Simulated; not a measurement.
**SnSeS (1T monolayer (Janus)): the gap up the ladder of methods**

What gap does each level of theory give for SnSeS (1T monolayer (Janus)), and in what time?

Method: density functionals, hybrids and G0W0, plane waves, PAW.

Report form: the programs' logs are mostly left out.

In doubt: masses and optical values from hybrid runs of this build are listed as unsure (step 8), which bears on the screening that GW takes from such a start.

## (1) Set-up

The cell holds 3 atoms: 1 Sn, 1 S and 1 Se. Its edges and angles: a = 3.788 Å, b = 3.788 Å, c = 29.300 Å, α = 90.0°, β = 90.0°, γ = 120.0°. Vacuum lies along c.

The structure was relaxed with PBE. The runs that relaxed it are not among those shown. The Coulomb interaction is cut off across the vacuum.

The logs state that the PAW files were generated under PBE.

## (2) PBE on the 6×6×1 mesh

Levels along a band path and on the mesh show where this functional puts the band edges.

This step: DFT, PBE, plane waves, PAW; PAW set soft_1.

Input file input.yaml:

```yaml
crystal:
  lattice:
    - [3.7883324457, 0.0, 0.0]
    - [-1.8941662229, 3.280792136, 0.0]
    - [0.0, 0.0, 29.3]
  atoms:
    - { symbol: Sn, position: [0.0, 0.0, 0.5026720531] }
    - { symbol: S, position: [0.3333333333, 0.6666666667, 0.5523797942] }
    - { symbol: Se, position: [0.6666666667, 0.3333333333, 0.4476202058] }
  periodic: [true, true, false]
kpoints:
  mp_grid: { grid: [6, 6, 1] }
  band_path:
    path:
      - [0, 0, 0]
      - [0.5, 0, 0]
      - [0.3333333333333, 0.3333333333333, 0]
      - [0, 0, 0]
    npoints: 10
hamiltonian:
  xc: pbe
  pseudopotentials: { kind: paw, paw: { folder: soft_1 } }
scf:
  occupations: { method: fermi_dirac, width: 0.02 }
  n_extra_bands: 5
output:
  eigenvalues: true
  forces: true
  stress: true
  write_density: true
  write_potential: true
  elf: true
  volumetric_format: npy
```

Started as:

```
$ dft run input.yaml --threads 8 --pin off --max-ram 17510MiB --backend cpu --events-out ev --progress --plain --runs-dir out
```

The job ended after 3 s (8 threads of Arm Neoverse V1, shared host; peak memory 0.79 GiB).

Numbers from this step:

```yaml
filled_bands: 18
gap: 0.9725 eV
valence_top_at: Γ
conduction_bottom_at: M
least_direct_gap: 1.365 eV
cell_height: 29.30 Å
thickness_between_outer_atoms: 3.069 Å
ionisation_potential_top_face: 6.422 eV
electron_affinity_top_face: 5.449 eV
```

Over mesh and path the gap is 0.973 eV, from k = Γ to k = (0.500, 0.000, 0.000). The least direct gap found is 1.365 eV, at k = (0.500, 0.000, 0.000).

## (3) PBE+SOC on the 9×9×1 mesh

This run has two-component orbitals with spin-orbit coupling.

This step: DFT, PBE with spin-orbit coupling, plane waves, PAW; PAW set soft_1.

Edit input.yaml of step 2 so:

```diff
@@ -11,3 +11,3 @@
 kpoints:
-  mp_grid: { grid: [6, 6, 1] }
+  mp_grid: { grid: [9, 9, 1] }
   band_path:
@@ -21,6 +21,9 @@
   xc: pbe
-  pseudopotentials: { kind: paw, paw: { folder: soft_1 } }
+  pseudopotentials: { kind: paw_fr, paw: { folder: soft_1 } }
 scf:
   occupations: { method: fermi_dirac, width: 0.02 }
-  n_extra_bands: 5
+  n_extra_bands: 10
+magnetization:
+  noncollinear: true
+  spin_orbit: true
 output:
```

The job ended after 27 s (8 threads; peak memory 2.4 GiB).

This step gave:

```yaml
filled_bands: 36
gap: 0.8445 eV
valence_top_at: Γ
conduction_bottom_at: M
least_direct_gap: 1.357 eV
cell_height: 29.30 Å
thickness_between_outer_atoms: 3.069 Å
ionisation_potential_top_face: 6.290 eV
electron_affinity_top_face: 5.446 eV
```

Over mesh and path the gap is 0.844 eV, from k = Γ to k = (0.500, 0.000, 0.000). The least direct gap found is 1.357 eV, at k = (0.500, 0.000, 0.000). On the 9×9×1 mesh alone the same run gives 0.895 eV, so that mesh misses an edge of PBE+SOC: 0.895 − 0.844 = +0.051 eV. PBE+SOC against PBE: 0.844 − 0.973 = −0.129 eV. The runs also differ in mesh (6×6×1 and 9×9×1), so how much of this comes from spin-orbit coupling alone is not known. The program's warnings for this run: xc potential rough in thin density.

## (4) r2SCAN on the 9×9×1 mesh

r2SCAN is a meta-GGA: it depends on the kinetic-energy density as well as on the density and its gradient.

This step: DFT, r2SCAN, plane waves, PAW; PAW set soft_1.

Input file input.yaml:

```yaml
crystal:
  lattice:
    - [3.7883324457, 0.0, 0.0]
    - [-1.8941662229, 3.280792136, 0.0]
    - [0.0, 0.0, 29.3]
  atoms:
    - { symbol: Sn, position: [0.0, 0.0, 0.5026720531] }
    - { symbol: S, position: [0.3333333333, 0.6666666667, 0.5523797942] }
    - { symbol: Se, position: [0.6666666667, 0.3333333333, 0.4476202058] }
  periodic: [true, true, false]
kpoints:
  mp_grid: { grid: [9, 9, 1] }
  band_path:
    path: [[0.0, 0.0, 0.0], [0.5, 0.0, 0.0], [0.3333333333, 0.3333333333, 0.0]]
    npoints: 1
hamiltonian:
  xc: r2scan
  pseudopotentials: { kind: paw, paw: { folder: soft_1 } }
scf:
  occupations: { method: fixed }
  n_extra_bands: 5
output:
  eigenvalues: true
  forces: true
  stress: true
```

Run time: 6.2 s. Hardware: 8 threads; peak memory 1.5 GiB.

This step gave:

| Item | Value |
| --- | --- |
| gap | 1.267 eV |
| valence top at | Γ |
| conduction bottom at | M |
| least direct gap | 1.666 eV |
| ionisation potential (top face) | 6.730 eV |
| electron affinity (top face) | 5.463 eV |

Over mesh and listed points the gap is 1.267 eV, from k = Γ to k = (0.500, 0.000, 0.000). The least direct gap found is 1.666 eV, at k = (0.500, 0.000, 0.000). On the 9×9×1 mesh alone the same run gives 1.329 eV, so that mesh misses an edge of r2SCAN: 1.329 − 1.267 = +0.062 eV. r2SCAN against PBE: 1.267 − 0.973 = +0.294 eV. The runs also differ in mesh (6×6×1 and 9×9×1) and plane-wave cutoff (420 eV and 500 eV), so how much of this comes from the functional alone is not known.

## (5) HSE06 on the 6×6×1 mesh

HSE06 mixes in a quarter of exact exchange at short range.

This step: DFT, HSE06, plane waves, PAW; PAW set soft_1.

Edit input.yaml of step 4 so:

```diff
@@ -11,3 +11,3 @@
 kpoints:
-  mp_grid: { grid: [9, 9, 1] }
+  mp_grid: { grid: [6, 6, 1] }
   band_path:
@@ -16,3 +16,3 @@
 hamiltonian:
-  xc: r2scan
+  xc: hse06
   pseudopotentials: { kind: paw, paw: { folder: soft_1 } }
@@ -21,5 +21,8 @@
   n_extra_bands: 5
+  convergence: { dr2_threshold: 1.0e-10 }
 output:
   eigenvalues: true
-  forces: true
-  stress: true
+  write_density: true
+  write_potential: true
+  elf: true
+  volumetric_format: npy
```

Elapsed: 44 s, on 8 threads; peak memory 5.3 GiB; 5.3 min of CPU time.

This step gave:

```
gap                             : 1.668 eV
valence top at                  : Γ
conduction bottom at            : M
least direct gap                : 2.104 eV
ionisation potential (top face) : 6.977 eV
electron affinity (top face)    : 5.310 eV
exact-exchange fraction         : 0.25
```

Over mesh and listed points the gap is 1.668 eV, from k = Γ to k = (0.500, 0.000, 0.000). The least direct gap found is 2.104 eV, at k = (0.500, 0.000, 0.000). HSE06 against PBE: 1.668 − 0.973 = +0.695 eV, with the same mesh, files and cutoff, and both edges at the same k points. The program's warnings for this run: xc potential rough in thin density.

## (6) PBE0 on the 6×6×1 mesh

PBE0 mixes in a quarter of exact exchange at all distances.

This step: DFT, PBE0, plane waves, PAW; PAW set soft_1.

Edit input.yaml of step 5 so:

```diff
@@ -16,3 +16,3 @@
 hamiltonian:
-  xc: hse06
+  xc: pbe0
   pseudopotentials: { kind: paw, paw: { folder: soft_1 } }
@@ -21,8 +21,3 @@
   n_extra_bands: 5
-  convergence: { dr2_threshold: 1.0e-10 }
 output:
   eigenvalues: true
-  write_density: true
-  write_potential: true
-  elf: true
-  volumetric_format: npy
```

Run time: 44 s. Hardware: 8 threads; peak memory 5.3 GiB.

This step gave:

```yaml
gap: 2.346 eV
valence_top_at: Γ
conduction_bottom_at: M
least_direct_gap: 2.794 eV
ionisation_potential_top_face: 7.326 eV
electron_affinity_top_face: 4.980 eV
exact_exchange_fraction: 0.25
```

Over mesh and listed points the gap is 2.346 eV, from k = Γ to k = (0.500, 0.000, 0.000). The least direct gap found is 2.794 eV, at k = (0.500, 0.000, 0.000). PBE0 against HSE06: 2.346 − 1.668 = +0.678 eV, with the same mesh, files and cutoff, and both edges at the same k points.

## (7) G0W0@PBE, 6×6×1 mesh, 706 empty bands, screening to 90 eV, PAW set soft_1 files

G0W0 replaces the xc potential by a self-energy built once from the orbitals of the start. Levels are corrected in the window of bands that the input names, at points of the mesh.

This step: G0W0 on PBE, plane waves, PAW; PAW set soft_1.

Edit input.yaml of step 6 so:

```diff
@@ -12,7 +12,4 @@
   mp_grid: { grid: [6, 6, 1] }
-  band_path:
-    path: [[0.0, 0.0, 0.0], [0.5, 0.0, 0.0], [0.3333333333, 0.3333333333, 0.0]]
-    npoints: 1
 hamiltonian:
-  xc: pbe0
+  xc: pbe
   pseudopotentials: { kind: paw, paw: { folder: soft_1 } }
@@ -20,4 +17,8 @@
   occupations: { method: fixed }
-  n_extra_bands: 5
-output:
-  eigenvalues: true
+  convergence: { dr2_threshold: 1.0e-10 }
+gw:
+  n_empty_bands: 706
+  ecut_chi: 90.0
+  qp_bands: [v2, c2]
+  qp_kpoints: band_edges
+  screening: { model: contour_deformation }
```

The job ended after 9.2 min (8 threads; peak memory 14 GiB; 71 min of CPU time).

This step gave:

```yaml
bands_summed: 724
plane_waves_in_the_screening_matrix: 651
g0w0_gap_over_the_corrected_points: 2.074 eV
k_of_the_valence_top: 0, 0, 0
k_of_the_conduction_bottom: 0, -0.5, 0
starting_gap_on_the_mesh: 0.9725 eV
z_at_the_valence_top: 0.7188
z_at_the_conduction_bottom: 0.7454
least_direct_g0w0_gap_over_the_corrected_points: 2.466 eV
```

Over 6 of 7 irreducible mesh points the G0W0 gap is 2.074 eV, from k = Γ to k = (0.000, -0.500, 0.000). The PBE gap of this run on the mesh is 0.973 eV. The two states that bound the G0W0 gap lie that far apart at the start, so the correction of the gap is 2.074 − 0.973 = +1.101 eV.

## (8) G0W0@HSE06, 6×6×1 mesh, 328 empty bands, screening to 54 eV, PAW set soft_1 files

This step: G0W0 on HSE06, plane waves, PAW; PAW set soft_1.

Edit input.yaml of step 7 so:

```diff
@@ -13,3 +13,3 @@
 hamiltonian:
-  xc: pbe
+  xc: hse06
   pseudopotentials: { kind: paw, paw: { folder: soft_1 } }
@@ -17,6 +17,5 @@
   occupations: { method: fixed }
-  convergence: { dr2_threshold: 1.0e-10 }
 gw:
-  n_empty_bands: 706
-  ecut_chi: 90.0
+  n_empty_bands: 328
+  ecut_chi: 54.0
   qp_bands: [v2, c2]
```

It took 4.3 min on 8 threads; peak memory 5.3 GiB.

This step gave:

```yaml
bands_summed: 346
plane_waves_in_the_screening_matrix: 323
g0w0_gap_over_the_corrected_points: 2.482 eV
k_of_the_valence_top: 0, 0, 0
k_of_the_conduction_bottom: 0, -0.5, 0
starting_gap_on_the_mesh: 1.668 eV
z_at_the_valence_top: 0.7668
z_at_the_conduction_bottom: 0.7913
least_direct_g0w0_gap_over_the_corrected_points: 2.930 eV
```

Over 6 of 7 irreducible mesh points the G0W0 gap is 2.482 eV, from k = Γ to k = (0.000, -0.500, 0.000). The HSE06 gap of this run on the mesh is 1.668 eV. The two states that bound the G0W0 gap lie that far apart at the start, so the correction of the gap is 2.482 − 1.668 = +0.814 eV. G0W0@HSE06 against G0W0@PBE with 346 bands (a further run, in the table below): 2.482 − 2.035 = +0.447 eV, with the same mesh, files and cutoffs, and both edges at the same k points.

## (9) The ladder

Each gap is the least one over the points named; times are wall times on shared hosts, not benchmarks. A G0W0 time includes the run's own self-consistent start. Runs with listed points see these and the mesh alone, so an edge that moves elsewhere is missed. Rows marked * are further runs, not shown as steps, whose inputs differ from the G0W0 step on the same start in the columns given; solver thresholds can differ too. Rows marked ? have an edge level that the program doubts. Symmetry makes (0.500, 0.000, 0.000) and (0.000, -0.500, 0.000) one point.

| level | mesh | files, cutoff | bands summed, screening | points | gap (eV) | valence top | conduction bottom | least direct gap (eV) | time |
| --- | --- | --- | --- | --- | --- | --- | --- | --- | --- |
| PBE | 6×6×1 | soft_1 PAW, 420 eV | - | mesh and path | 0.973 | Γ | (0.500, 0.000, 0.000) | 1.365 | 3 s |
| PBE+SOC | 9×9×1 | soft_1 PAW, 420 eV | - | mesh and path | 0.844 | Γ | (0.500, 0.000, 0.000) | 1.357 | 27 s |
| r2SCAN | 9×9×1 | soft_1 PAW, 500 eV | - | mesh and listed points | 1.267 | Γ | (0.500, 0.000, 0.000) | 1.666 | 6.2 s |
| HSE06 | 6×6×1 | soft_1 PAW, 420 eV | - | mesh and listed points | 1.668 | Γ | (0.500, 0.000, 0.000) | 2.104 | 44 s |
| PBE0 | 6×6×1 | soft_1 PAW, 420 eV | - | mesh and listed points | 2.346 | Γ | (0.500, 0.000, 0.000) | 2.794 | 44 s |
| G0W0@PBE*? | 6×6×1 | soft_1 PAW, 420 eV | 134, 27 eV | 6 of 7 irreducible mesh points | 2.024 | Γ | (0.000, -0.500, 0.000) | 2.476 | 22 s |
| G0W0@PBE* | 6×6×1 | soft_1 PAW, 420 eV | 346, 54 eV | 6 of 7 irreducible mesh points | 2.035 | Γ | (0.000, -0.500, 0.000) | 2.450 | 1.7 min |
| G0W0@PBE | 6×6×1 | soft_1 PAW, 420 eV | 724, 90 eV | 6 of 7 irreducible mesh points | 2.074 | Γ | (0.000, -0.500, 0.000) | 2.466 | 9.2 min |
| G0W0@PBE* | 9×9×1 | soft_1 PAW, 420 eV | 346, 54 eV | 10 of 12 irreducible mesh points | 2.145 | Γ | (0.000, 0.444, 0.000) | 2.551 | 5.7 min |
| G0W0@PBE* | 3×3×1 | soft_1 PAW, 420 eV | 346, 54 eV | 2 of 3 irreducible mesh points | 2.201 | Γ | (0.000, 0.333, 0.000) | 2.376 | 27 s |
| G0W0@HSE06 | 6×6×1 | soft_1 PAW, 420 eV | 346, 54 eV | 6 of 7 irreducible mesh points | 2.482 | Γ | (0.000, -0.500, 0.000) | 2.930 | 4.3 min |

## (10) Results

| Quantity | Value |
| --- | --- |
| PBE, over mesh and path | 0.973 eV |
| PBE+SOC, over mesh and path | 0.844 eV |
| r2SCAN, over mesh and listed points | 1.267 eV |
| HSE06, over mesh and listed points | 1.668 eV |
| PBE0, over mesh and listed points | 2.346 eV |
| G0W0@PBE (724 bands, 6×6×1), over 6 of 7 irreducible mesh points | 2.074 eV |
| G0W0@HSE06, over 6 of 7 irreducible mesh points | 2.482 eV |
| known limits | finite bands, screening cutoff and k mesh; no spin-orbit coupling in G0W0; screening cutoff under 40 eV in some runs; crude mesh |

In words: The rows run from 0.844 eV (PBE+SOC) to 2.482 eV (G0W0@HSE06). They differ in mesh, plane-wave cutoff, bands and screening cutoff of G0W0 and the points over which the gap was sought as well as in level, so only pairs that share these are like for like. HSE06 against PBE: 1.668 − 0.973 = +0.695 eV, with the same mesh, files and cutoff, and both edges at the same k points. PBE0 against HSE06: 2.346 − 1.668 = +0.678 eV, with the same mesh, files and cutoff, and both edges at the same k points. G0W0@HSE06 against G0W0@PBE with 346 bands: 2.482 − 2.035 = +0.447 eV, with the same mesh, files and cutoffs, and both edges at the same k points. G0W0@PBE (724 bands, 6×6×1) moves the gap of its own start on the mesh by 2.074 − 0.973 = +1.101 eV, between the same two levels. Both edges that PBE shows over mesh and path lie at k points where levels were corrected. Levels at other points were not corrected, so a lower G0W0 gap elsewhere in the zone is not ruled out. G0W0@HSE06 moves the gap of its own start on the mesh by 2.482 − 1.668 = +0.814 eV, between the same two levels. Both edges that HSE06 shows over mesh and listed points lie at k points where levels were corrected. Levels at other points were not corrected, so a lower G0W0 gap elsewhere in the zone is not ruled out. What spin-orbit coupling does to the G0W0 levels was not computed, so no sum with the G0W0 gap is formed. For G0W0@PBE: from 134 bands and 27 eV to 724 bands and 90 eV the gap moves by 2.074 − 2.024 = +0.050 eV (rung by rung 2.024, 2.035, 2.074 eV); bands and screening cutoff rise together, so their parts are not told apart. An edge row is in doubt in the run with 134 bands, so no limit is drawn and it is not known. The other G0W0 rows are shown at one basis each (346 bands), so their distance from the limit is not known here. With the 9×9×1 mesh in place of the 6×6×1 mesh and all else as in the G0W0@PBE row with 346 bands, the gap differs by 2.145 − 2.035 = +0.110 eV, and that of the start by 1.034 − 0.973 = +0.061 eV; an edge lies at another k point, so this need not be the shift of one pair of states. With the 3×3×1 mesh in place of the 6×6×1 mesh and all else as in the G0W0@PBE row with 346 bands, the gap differs by 2.201 − 2.035 = +0.166 eV, and that of the start by 1.448 − 0.973 = +0.475 eV; an edge lies at another k point, so this need not be the shift of one pair of states. The G0W0 runs are scalar-relativistic. G0W0 is shown with one set of atomic data (soft_1 PAW), so the error from the files is not known here. A screening cutoff under 40 eV is crude: G0W0@PBE with 134 bands at 27 eV. The 3×3×1 mesh is crude for this cell: the images of its supercell lie only 11 Å apart. Failed or unusable runs of this series, left out of the table: G0W0@PBE (6×6×1 mesh, soft_1 PAW files, 420 eV, 1297 empty bands) reached its time limit after 25 min.

[Paths, hosts, dates, memory and timing lines, banners, echoed tables and standing remarks are left out of the program output.]

[Logs are printed without paths, hosts, clocks, repeated set-up lines and the standing remarks that a program may print on its own settings, such as how far it seeks lower states.]

[Runs of the session that timed out or met a known fault of the program may be left out.]

[Cells called generated may have been cut or substituted from an entry of the Crystallography Open Database or the Materials Project.]

[Hosts, paths, dates, database ids (printed as entryN), source tags and the programs' standing remarks are cut or masked in the printed files.]
